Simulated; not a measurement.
# A breaking trace: 2-atom Cu bridge, between Cu (111) faces with adatoms

Aim: conductance and force as the electrodes are drawn apart.

Method: DFT PBE, plane waves, PAW; relaxation of a junction, electrodes held but for their tips, in the first sound run; inputs show where later runs differ.

## Step 1: The starting structure

The cell holds 49 atoms: 49 Cu. Cell: a = 7.700 Å, b = 7.700 Å, c = 19.212 Å, α = 90.0°, β = 90.0°, γ = 60.0°. Electrodes: Cu (111) 3x3 face with an adatom; the apex atoms were set 6.930 Å apart. Regions: lower lead, 28 atoms (28 Cu); bridge, 2 atoms (2 Cu); upper lead, 19 atoms (19 Cu). The structure is stacked along c, and the current runs across the ab planes.

## Step 2: Relaxation of the scattering region, displacement 0 Å

The bridge and the electrodes' tips relax, while 45 atoms stay at the lead's spacing, so that the ends still repeat as a lead.

input.yaml

```yaml
crystal:
  lattice:
    - [7.7003928471, 0.0, 0.0]
    - [3.8501964236, 6.6687358247, 0.0]
    - [0.0, 0.0, 19.2116330186]
  atoms:
    - { symbol: Cu, position: [0.833333333, 0.833333333, 0.0] }
    - { symbol: Cu, position: [0.833333333, 0.166666667, 0.0] }
    - { symbol: Cu, position: [0.833333333, 0.5, 0.0] }
    - { symbol: Cu, position: [0.166666667, 0.833333333, 0.0] }
    - { symbol: Cu, position: [0.166666667, 0.166666667, 0.0] }
    - { symbol: Cu, position: [0.166666667, 0.5, 0.0] }
    - { symbol: Cu, position: [0.5, 0.833333333, 0.0] }
    - { symbol: Cu, position: [0.5, 0.166666667, 0.0] }
    - { symbol: Cu, position: [0.5, 0.5, 0.0] }
    - { symbol: Cu, position: [0.944444444, 0.944444444, 0.10908919] }
    - { symbol: Cu, position: [0.944444444, 0.277777778, 0.10908919] }
    - { symbol: Cu, position: [0.944444444, 0.611111111, 0.10908919] }
    - { symbol: Cu, position: [0.277777778, 0.944444444, 0.10908919] }
    - { symbol: Cu, position: [0.277777778, 0.277777778, 0.10908919] }
    - { symbol: Cu, position: [0.277777778, 0.611111111, 0.10908919] }
    - { symbol: Cu, position: [0.611111111, 0.944444444, 0.10908919] }
    - { symbol: Cu, position: [0.611111111, 0.277777778, 0.10908919] }
    - { symbol: Cu, position: [0.611111111, 0.611111111, 0.10908919] }
    - { symbol: Cu, position: [0.055555556, 0.055555556, 0.218178379] }
    - { symbol: Cu, position: [0.055555556, 0.388888889, 0.218178379] }
    - { symbol: Cu, position: [0.055555556, 0.722222222, 0.218178379] }
    - { symbol: Cu, position: [0.388888889, 0.055555556, 0.218178379] }
    - { symbol: Cu, position: [0.388888889, 0.388888889, 0.218178379] }
    - { symbol: Cu, position: [0.388888889, 0.722222222, 0.218178379] }
    - { symbol: Cu, position: [0.722222222, 0.055555556, 0.218178379] }
    - { symbol: Cu, position: [0.722222222, 0.388888889, 0.218178379] }
    - { symbol: Cu, position: [0.722222222, 0.722222222, 0.218178379] }
    - { symbol: Cu, position: [0.5, 0.5, 0.319631326] }
    - { symbol: Cu, position: [0.51298635, 0.5, 0.439877109] }
    - { symbol: Cu, position: [0.48701365, 0.5, 0.560122891] }
    - { symbol: Cu, position: [0.5, 0.5, 0.680368674] }
    - { symbol: Cu, position: [0.277777778, 0.277777778, 0.781821621] }
    - { symbol: Cu, position: [0.277777778, 0.611111111, 0.781821621] }
    - { symbol: Cu, position: [0.277777778, 0.944444444, 0.781821621] }
    - { symbol: Cu, position: [0.611111111, 0.277777778, 0.781821621] }
    - { symbol: Cu, position: [0.611111111, 0.611111111, 0.781821621] }
    - { symbol: Cu, position: [0.611111111, 0.944444444, 0.781821621] }
    - { symbol: Cu, position: [0.944444444, 0.277777778, 0.781821621] }
    - { symbol: Cu, position: [0.944444444, 0.611111111, 0.781821621] }
    - { symbol: Cu, position: [0.944444444, 0.944444444, 0.781821621] }
    - { symbol: Cu, position: [0.388888889, 0.388888889, 0.89091081] }
    - { symbol: Cu, position: [0.388888889, 0.722222222, 0.89091081] }
    - { symbol: Cu, position: [0.388888889, 0.055555556, 0.89091081] }
    - { symbol: Cu, position: [0.722222222, 0.388888889, 0.89091081] }
    - { symbol: Cu, position: [0.722222222, 0.722222222, 0.89091081] }
    - { symbol: Cu, position: [0.722222222, 0.055555556, 0.89091081] }
    - { symbol: Cu, position: [0.055555556, 0.388888889, 0.89091081] }
    - { symbol: Cu, position: [0.055555556, 0.722222222, 0.89091081] }
    - { symbol: Cu, position: [0.055555556, 0.055555556, 0.89091081] }
kpoints:
  mp_grid: { grid: [2, 2, 1] }
scf:
  occupations: { method: fermi_dirac, width: 0.1 }
hamiltonian:
  xc: pbe
relax:
  constraints:
    - { sites: [0, 1, 2, 3, 4, 5, 6, 7, 8, 9, 10, 11, 12, 13, 14, 15, 16, 17, 18, 19, 20, 21, 22, 23, 24, 25, 26, 31, 32, 33, 34, 35, 36, 37, 38, 39, 40, 41, 42, 43, 44, 45, 46, 47, 48] }
  f_tol: 0.05
  max_steps: 45
```

The run is started by

```console
dft run input.yaml --threads 16 --pin off --max-ram 61440MiB --backend cuda --events-out ev --progress --plain --runs-dir out --max-vram 78GiB
```

Numbers of over 12 decimals in the logs are rounded to 6 here.

Output:

```text
Engine: dft, aarch64-unknown-linux-gnu
Pseudopotentials: kind: paw
Pseudopotential: Cu, paw, valence charge 19, recommended cutoff 420 eV (normal), Cu.paw
Functional definition: PBE
  parameter kappa = 0.804
  parameter beta = 0.066725
  exchange = pbe_x(kappa = kappa, mu = beta*pi^2/3)
  correlation = pbe_c(beta = beta)
device memory: the entry about to start is reckoned to put 14.0 GiB on a device that reports 158.1 GiB free (of which the cap on the GPU budget leaves the run 78.0 GiB)
GPU FFT provider: cuFFT
GPU libraries: cuBLAS 13.8.1, cuFFT 12.4.0, cuSOLVER 12.3.2
GPU matrix products: emulated (plane waves: as basis.precision tells), large ones in fixed point in workspaces of 1.00 GiB
Crystal: 49 atoms, lattice volume = 986.554 Å³
Basis set: ecut = 420 eV, 19235 PW (Γ), exchange–correlation on 108×108×270 points (8 copies of the dense FFT grid, shifted against one another)
Bands: 559, of which v1, the nominal top of the filled ones, is band 466 counted from 1 (465 counted from 0)
Symmetry: 2 space group operations
Space group: P-1 (ITA 2), of the structure as read, at distance tolerance 1.0e-4 Å
k-points: 4
Non-local potential: Cu, projectors of the file, l = 0: 3, l = 1: 2, l = 2: 3, l = 3: 1
PAW form: soft (Blöchl's): semilocal exchange-correlation on the pseudo side does not see the compensation charge
PAW one-centre angular grid: Cu, 590 points (default); XC on 64 Gauss nodes
Initial density: superposition of atomic densities (neutral atoms: chi_scale 0, normalization atom), corrected by the library's trained network
Initial wavefunctions: pseudopotential atomic-orbital guess
GPU buffer pool allocated for 393660 grid points (all kernels)
GPU transforms: local potential and band sums: pruned to the plane-wave sphere, on 54×54×135
Functional: x = pbe(κ = 0.804, μ = 0.219515), c = pbe(β = 0.066725)
SCF iter   1: F=—  HF=-324618.897267 eV  |F-HF|=—  |Δ(HF+E_count)|=         —  Δρ=5.40e-3  dr2=1.04e0  ethr=1.77e-3  ⟨swp⟩=6.0  Hψ=8568  notcnv=0  defer=79
preconditioner: auto → LDOS  [metal: Δε(μ)=0.075 eV  Ē_g=8.532 eV  σ=0.100 eV  W_gap=0.18  n_scr=334 (ndim 8)  ℏωp=27.4 eV  f_vac=0.365  D(μ)=27.82/eV (n_scr^D=186)  β→1.0]
SCF iter   2: F=—  HF=-324618.859898 eV  |F-HF|=—  |Δ(HF+E_count)|=   3.74e-2  Δρ=5.42e-3  dr2=2.10e-1  ethr=1.11e-4  ⟨swp⟩=2.8  Hψ=4042  notcnv=0  defer=255
SCF iter   3: F=—  HF=-324618.837684 eV  |F-HF|=—  |Δ(HF+E_count)|=   2.22e-2  Δρ=2.05e-3  dr2=3.25e-2  ethr=2.26e-5  ⟨swp⟩=2.0  Hψ=3636  notcnv=0  defer=255
SCF iter   4: F=—  HF=-324618.834585 eV  |F-HF|=—  |Δ(HF+E_count)|=   3.10e-3  Δρ=8.21e-4  dr2=1.26e-2  ethr=3.49e-6  ⟨swp⟩=2.0  Hψ=3034  notcnv=0  defer=255
SCF iter   5: F=—  HF=-324618.834392 eV  |F-HF|=—  |Δ(HF+E_count)|=   1.94e-4  Δρ=4.20e-4  dr2=2.70e-3  ethr=1.35e-6  ⟨swp⟩=2.0  Hψ=3028  notcnv=0  defer=255
SCF iter   6: F=—  HF=-324618.834354 eV  |F-HF|=—  |Δ(HF+E_count)|=   3.71e-5  Δρ=2.24e-4  dr2=1.17e-3  ethr=2.90e-7  ⟨swp⟩=2.0  Hψ=3135  notcnv=0  defer=249
SCF iter   7: F=—  HF=-324618.834384 eV  |F-HF|=—  |Δ(HF+E_count)|=   2.94e-5  Δρ=1.04e-4  dr2=1.16e-4  ethr=1.26e-7  ⟨swp⟩=2.0  Hψ=2160  notcnv=0  defer=249
SCF iter   8: F=-324618.834366 eV  HF=-324618.834377 eV  |F-HF|=1.10e-5  |Δ(HF+E_count)|=   6.58e-6  Δρ=3.58e-5  dr2=2.32e-5  ethr=6.71e-9  ⟨swp⟩=3.0  Hψ=8780  notcnv=0
SCF 1 converged in 8 iterations: F = -324618.834366 eV  dr2 = 2.32e-5
  greatest PAW one-centre occupation: 1.000 electrons in one spin orbital (limit 2), on the Cu atom at site 29 (counted from 0), in its partial waves of l = 0
relax step   1: F+E_penalty+E_count = -324618.83436622 eV  Δ(F+E_penalty+E_count) = +0.000e0 eV  max|allowed force component| = 2.874e-1 eV/Å  Δτ_max = 0.0000 Å  (8 SCF iters, dr2 threshold 6.25e-5 eV, accepted)
device memory: the entry about to start is reckoned to put 13.4 GiB (of the 14.0 GiB reckoned in all, the device holds 0.6 GiB already) on a device that reports 157.4 GiB free (of which the cap on the GPU budget leaves the run 77.3 GiB)
GPU FFT provider: cuFFT
GPU libraries: cuBLAS 13.8.1, cuFFT 12.4.0, cuSOLVER 12.3.2
GPU matrix products: emulated (plane waves: as basis.precision tells), large ones in fixed point in workspaces of 1.00 GiB
Initial density: handed on by an earlier stage of this run
Initial wavefunctions: those handed on with the density
GPU buffer pool allocated for 393660 grid points (all kernels)
GPU transforms: local potential and band sums: pruned to the plane-wave sphere, on 54×54×135
iter 1 solved again at ethr=2.03e-7 eV; its pass at ethr=3.10e-3 eV (dr2=1.89e-3 eV) is discarded
SCF iter   1: F=—  HF=-324618.841992 eV  |F-HF|=—  |Δ(HF+E_count)|=         —  Δρ=4.95e-4  dr2=1.85e-3  ethr=2.03e-7  ⟨swp⟩=3.0  Hψ=6633  notcnv=0  defer=254
preconditioner: auto → LDOS  [metal: Δε(μ)=0.133 eV  Ē_g=8.518 eV  σ=0.100 eV  W_gap=0.30  n_scr=334 (ndim 8)  ℏωp=27.4 eV  f_vac=0.365  D(μ)=31.17/eV (n_scr^D=212)  β→1.0]
SCF iter   2: F=—  HF=-324618.841547 eV  |F-HF|=—  |Δ(HF+E_count)|=   4.45e-4  Δρ=2.38e-4  dr2=6.03e-4  ethr=1.98e-7  ⟨swp⟩=3.0  Hψ=3740  notcnv=0  defer=254
SCF iter   3: F=—  HF=-324618.841421 eV  |F-HF|=—  |Δ(HF+E_count)|=   1.26e-4  Δρ=1.98e-4  dr2=2.67e-4  ethr=6.47e-8  ⟨swp⟩=3.0  Hψ=3712  notcnv=0  defer=254
SCF iter   4: F=—  HF=-324618.841381 eV  |F-HF|=—  |Δ(HF+E_count)|=   4.02e-5  Δρ=3.66e-5  dr2=1.62e-5  ethr=2.86e-8  ⟨swp⟩=2.0  Hψ=3662  notcnv=0  defer=254
SCF iter   5: F=-324618.841376 eV  HF=-324618.841380 eV  |F-HF|=3.53e-6  |Δ(HF+E_count)|=   9.63e-7  Δρ=2.27e-5  dr2=3.78e-6  ethr=5.54e-10  ⟨swp⟩=5.0  Hψ=7110  notcnv=0
SCF 2 converged in 5 iterations: F = -324618.841376 eV  dr2 = 3.78e-6
relax step   2: F+E_penalty+E_count = -324618.84137643 eV  Δ(F+E_penalty+E_count) = -7.010e-3 eV  max|allowed force component| = 1.773e-1 eV/Å  Δτ_max = 0.0167 Å  (5 SCF iters, dr2 threshold 5.16e-6 eV, accepted)
device memory: the entry about to start is reckoned to put 13.4 GiB (of the 14.0 GiB reckoned in all, the device holds 0.6 GiB already) on a device that reports 157.4 GiB free (of which the cap on the GPU budget leaves the run 77.3 GiB)
GPU FFT provider: cuFFT
GPU libraries: cuBLAS 13.8.1, cuFFT 12.4.0, cuSOLVER 12.3.2
GPU matrix products: emulated (plane waves: as basis.precision tells), large ones in fixed point in workspaces of 1.00 GiB
GPU buffer pool allocated for 393660 grid points (all kernels)
GPU transforms: local potential and band sums: pruned to the plane-wave sphere, on 54×54×135
SCF iter   1: F=—  HF=-324618.937765 eV  |F-HF|=—  |Δ(HF+E_count)|=         —  Δρ=6.90e-3  dr2=4.12e-1  ethr=2.15e-4  ⟨swp⟩=6.5  Hψ=5332  notcnv=0  defer=249
[...]
SCF iter   3: F=—  HF=-324618.902839 eV  |F-HF|=—  |Δ(HF+E_count)|=   1.50e-6  Δρ=4.41e-5  dr2=1.30e-5  ethr=2.11e-9  ⟨swp⟩=3.0  Hψ=3714  notcnv=0  defer=252
SCF iter   4: F=—  HF=-324618.902837 eV  |F-HF|=—  |Δ(HF+E_count)|=   1.61e-6  Δρ=1.59e-5  dr2=1.58e-6  ethr=1.39e-9  ⟨swp⟩=2.0  Hψ=3057  notcnv=0  defer=252
SCF iter   5: F=-324618.902837 eV  HF=-324618.902837 eV  |F-HF|=2.83e-8  |Δ(HF+E_count)|=   2.54e-7  Δρ=1.87e-6  dr2=3.26e-8  ethr=1.07e-11  ⟨swp⟩=3.0  Hψ=8648  notcnv=0
SCF 5 converged in 5 iterations: F = -324618.902837 eV  dr2 = 3.26e-8
relax step   5: F+E_penalty+E_count = -324618.90283683 eV  Δ(F+E_penalty+E_count) = -1.808e-5 eV  max|allowed force component| = 4.256e-2 eV/Å  Δτ_max = 0.0000 Å  (5 SCF iters, accepted)
SCF converged after 5 iterations
Free energy (F): -324618.902837 eV
Harris-Foulkes:  -324618.902837 eV  (|F-HF|=2.83e-8)
Internal energy: -324617.909951 eV  (E = F + TS)
E sigma→0 (E₀):  -324618.406394 eV
Entropy (-TS):   -0.992886 eV (-20.263 meV/atom)
Fermi energy:    7.886956 eV
--- Per-component energies (eV) ---
  E_band       = -25681.003043
  E_kinetic    = 14675.452773
  E_local      = -928787.548325  (includes V_loc(G=0)·N_el)
  E_nonlocal   = 19167.239471
  E_hartree    = 448567.715323
  E_xc         = -4353.034958
  E_vxc        = -5614.030230  (∫ρ·V_xc dr)
  E_paw        = -81544.020081  (= ΣΔE_a)
  E_vpaw       = -22257.468177  (= ΣTr[D̂ρ^β])
  E_aug_tail   = 0.013636  (compensation charges beyond the density's cutoff)
  E_ewald      = 207656.272210
  E_smearing   = -0.992886  (= −TS)
  E_closure    = 0.000000  (closes the sum)
  Σ components = -324618.902837   (vs F -324618.902837, Δ=0.00e0)
--- Forces (eV/Å), atoms counted from 1 ---
  atom   1  Cu     0.00190563    -0.00116738    -0.00532453
  atom   2  Cu     0.00285570    -0.00587137    -0.00441966
  atom   3  Cu     0.00365703     0.00274183    -0.00923429
  atom   4  Cu    -0.00285570     0.00587137     0.00441966
  atom   5  Cu    -0.00190563     0.00116738     0.00532453
  atom   6  Cu    -0.00365703    -0.00274183     0.00923429
  atom   7  Cu     0.00272141     0.00013946    -0.00511489
  atom   8  Cu    -0.00272141    -0.00013946     0.00511489
  atom   9  Cu     0.00000000     0.00000000     0.00000000
  atom  10  Cu     0.00445524     0.00634960    -0.01985903
  atom  11  Cu    -0.05606316     0.03191905    -0.02094804
  atom  12  Cu    -0.00712909    -0.00444075    -0.02506319
  atom  13  Cu    -0.00043910    -0.05971429    -0.02462685
  atom  14  Cu     0.04887900     0.02838627    -0.02778202
  atom  15  Cu     0.00513804    -0.00174979    -0.14587638
  atom  16  Cu    -0.00408280    -0.00229003    -0.02622467
  atom  17  Cu     0.00328335     0.00282216    -0.15620265
  atom  18  Cu     0.00206466    -0.00128274    -0.16572681
  atom  19  Cu     0.00444826     0.00287537    -0.10307287
  atom  20  Cu     0.00227171    -0.00544675    -0.10339621
  atom  21  Cu     0.02702597    -0.01671851    -0.00890288
  atom  22  Cu    -0.00353089     0.00512974    -0.10632701
  atom  23  Cu    -0.04699151    -0.02454547     0.06540050
  atom  24  Cu     0.00149034     0.03563912     0.10702130
  atom  25  Cu    -0.00064904     0.02080373    -0.00292363
  atom  26  Cu     0.02156371    -0.00763261     0.15682010
  atom  27  Cu    -0.01640474    -0.00995071     0.00814876
  atom  28  Cu     0.01431142     0.00175118     0.04256274
  atom  29  Cu    -0.03658580    -0.00004127    -0.00198913
  atom  30  Cu     0.03658580     0.00004127     0.00198913
  atom  31  Cu    -0.01431142    -0.00175118    -0.04256274
  atom  32  Cu     0.01640474     0.00995071    -0.00814876
  atom  33  Cu    -0.02156371     0.00763261    -0.15682010
  atom  34  Cu     0.00064904    -0.02080373     0.00292363
  atom  35  Cu    -0.00149034    -0.03563912    -0.10702130
  atom  36  Cu     0.04699151     0.02454547    -0.06540050
  atom  37  Cu     0.00353089    -0.00512974     0.10632701
  atom  38  Cu    -0.02702597     0.01671851     0.00890288
  atom  39  Cu    -0.00227171     0.00544675     0.10339621
  atom  40  Cu    -0.00444826    -0.00287537     0.10307287
  atom  41  Cu    -0.00206466     0.00128274     0.16572681
  atom  42  Cu    -0.00328335    -0.00282216     0.15620265
  atom  43  Cu     0.00408280     0.00229003     0.02622467
  atom  44  Cu    -0.00513804     0.00174979     0.14587638
  atom  45  Cu    -0.04887900    -0.02838627     0.02778202
  atom  46  Cu     0.00043910     0.05971429     0.02462685
  atom  47  Cu     0.00712909     0.00444075     0.02506319
  atom  48  Cu     0.05606316    -0.03191905     0.02094804
  atom  49  Cu    -0.00445524    -0.00634960     0.01985903
  max |Σ_I F_I| component: 1.80e-16 eV/Å
--- Relaxed structure (5 steps of the walk, 5 accepted, 0 SCFs on fresh bases) ---
  F+E_penalty+E_count = -324618.90283683 eV   max|allowed force component| = 4.256e-2 eV/Å
  atoms:
    - { symbol: Cu, position: [0.833333, 0.833333, 0.0] }
    - { symbol: Cu, position: [0.833333, 0.166667, 0.0] }
    - { symbol: Cu, position: [0.833333, 0.500000, 0.0] }
    - { symbol: Cu, position: [0.166667, 0.833333, 0.0] }
    - { symbol: Cu, position: [0.166667, 0.166667, 0.0] }
    - { symbol: Cu, position: [0.166667, 0.500000, 0.0] }
    - { symbol: Cu, position: [0.500000, 0.833333, 0.0] }
    - { symbol: Cu, position: [0.500000, 0.166667, 0.0] }
    - { symbol: Cu, position: [0.500000, 0.500000, 0.0] }
    - { symbol: Cu, position: [0.944444, 0.944444, 0.10908919] }
    - { symbol: Cu, position: [0.944444, 0.277778, 0.10908919] }
    - { symbol: Cu, position: [0.944444, 0.611111, 0.10908919] }
    - { symbol: Cu, position: [0.277778, 0.944444, 0.10908919] }
    - { symbol: Cu, position: [0.277778, 0.277778, 0.10908919] }
    - { symbol: Cu, position: [0.277778, 0.611111, 0.10908919] }
    - { symbol: Cu, position: [0.611111, 0.944444, 0.10908919] }
    - { symbol: Cu, position: [0.611111, 0.277778, 0.10908919] }
    - { symbol: Cu, position: [0.611111, 0.611111, 0.10908919] }
    - { symbol: Cu, position: [0.055556, 0.055556, 0.218178379] }
    - { symbol: Cu, position: [0.055556, 0.388889, 0.218178379] }
    - { symbol: Cu, position: [0.055556, 0.722222, 0.218178379] }
    - { symbol: Cu, position: [0.388889, 0.055556, 0.218178379] }
    - { symbol: Cu, position: [0.388889, 0.388889, 0.218178379] }
    - { symbol: Cu, position: [0.388889, 0.722222, 0.218178379] }
    - { symbol: Cu, position: [0.722222, 0.055556, 0.218178379] }
    - { symbol: Cu, position: [0.722222, 0.388889, 0.218178379] }
    - { symbol: Cu, position: [0.722222222, 0.722222, 0.218178379] }
    - { symbol: Cu, position: [0.499832, 0.500354, 0.321070] }
    - { symbol: Cu, position: [0.564875, 0.498546, 0.444316] }
    - { symbol: Cu, position: [0.435125, 0.501454, 0.555684] }
    - { symbol: Cu, position: [0.500168, 0.499646, 0.678930] }
    - { symbol: Cu, position: [0.277778, 0.277778, 0.781822] }
    - { symbol: Cu, position: [0.277778, 0.611111, 0.781822] }
    - { symbol: Cu, position: [0.277778, 0.944444, 0.781822] }
    - { symbol: Cu, position: [0.611111, 0.277778, 0.781822] }
    - { symbol: Cu, position: [0.611111, 0.611111, 0.781822] }
    - { symbol: Cu, position: [0.611111, 0.944444, 0.781822] }
    - { symbol: Cu, position: [0.944444, 0.277778, 0.781822] }
    - { symbol: Cu, position: [0.944444, 0.611111, 0.781822] }
    - { symbol: Cu, position: [0.944444, 0.944444, 0.781822] }
    - { symbol: Cu, position: [0.388889, 0.388889, 0.89091081] }
    - { symbol: Cu, position: [0.388889, 0.722222, 0.89091081] }
    - { symbol: Cu, position: [0.388889, 0.055556, 0.89091081] }
    - { symbol: Cu, position: [0.722222, 0.388889, 0.89091081] }
    - { symbol: Cu, position: [0.722222222, 0.722222, 0.89091081] }
    - { symbol: Cu, position: [0.722222, 0.055556, 0.89091081] }
    - { symbol: Cu, position: [0.055556, 0.388889, 0.89091081] }
    - { symbol: Cu, position: [0.055556, 0.722222, 0.89091081] }
    - { symbol: Cu, position: [0.055556, 0.055556, 0.89091081] }
```

The job ended after 4.3 s (1 × NVIDIA GB200 with 16 threads of Arm Neoverse V2, shared host; peak memory 1.4 GiB; 13 s of CPU time).

Relaxation path:

```tsv
step	energy less that of the first step (eV)	largest force component (eV/Å)
1	0.0000	0.2874
2	-0.0070	0.1772
3	-0.0391	0.2600
4	-0.0685	0.0428
5	-0.0685	0.0426
```

The run keeps the 2 symmetry operations that it works with, so distortions that break them were not tested.

The atoms that moved most (Å):

```tsv
atom	dx	dy	dz	length
Cu30	-0.394	0.010	-0.085	0.403
Cu29	0.394	-0.010	0.085	0.403
Cu28	0.000	0.002	0.028	0.028
Cu31	0.000	-0.002	-0.028	0.028
```

Numbers from this step:

| Property | Result |
| --- | --- |
| energy at zero smearing | -324618.4064 eV |

The largest force component on a free atom ends at 0.043 eV/Å, under the limit of 0.05. The apex atoms end 6.88 Å apart, and their nearest bridge atoms lie at 2.42 Å (Cu–Cu) and 2.42 Å (Cu–Cu).

(Continued in part 2 of 6.)

[Logs are printed without paths, hosts, clocks, repeated set-up lines and the standing remarks that a program may print on its own settings, such as how far it seeks lower states.]

[Hosts, paths, dates, database ids (printed as entryN), source tags and the programs' standing remarks are cut or masked in the printed files.]
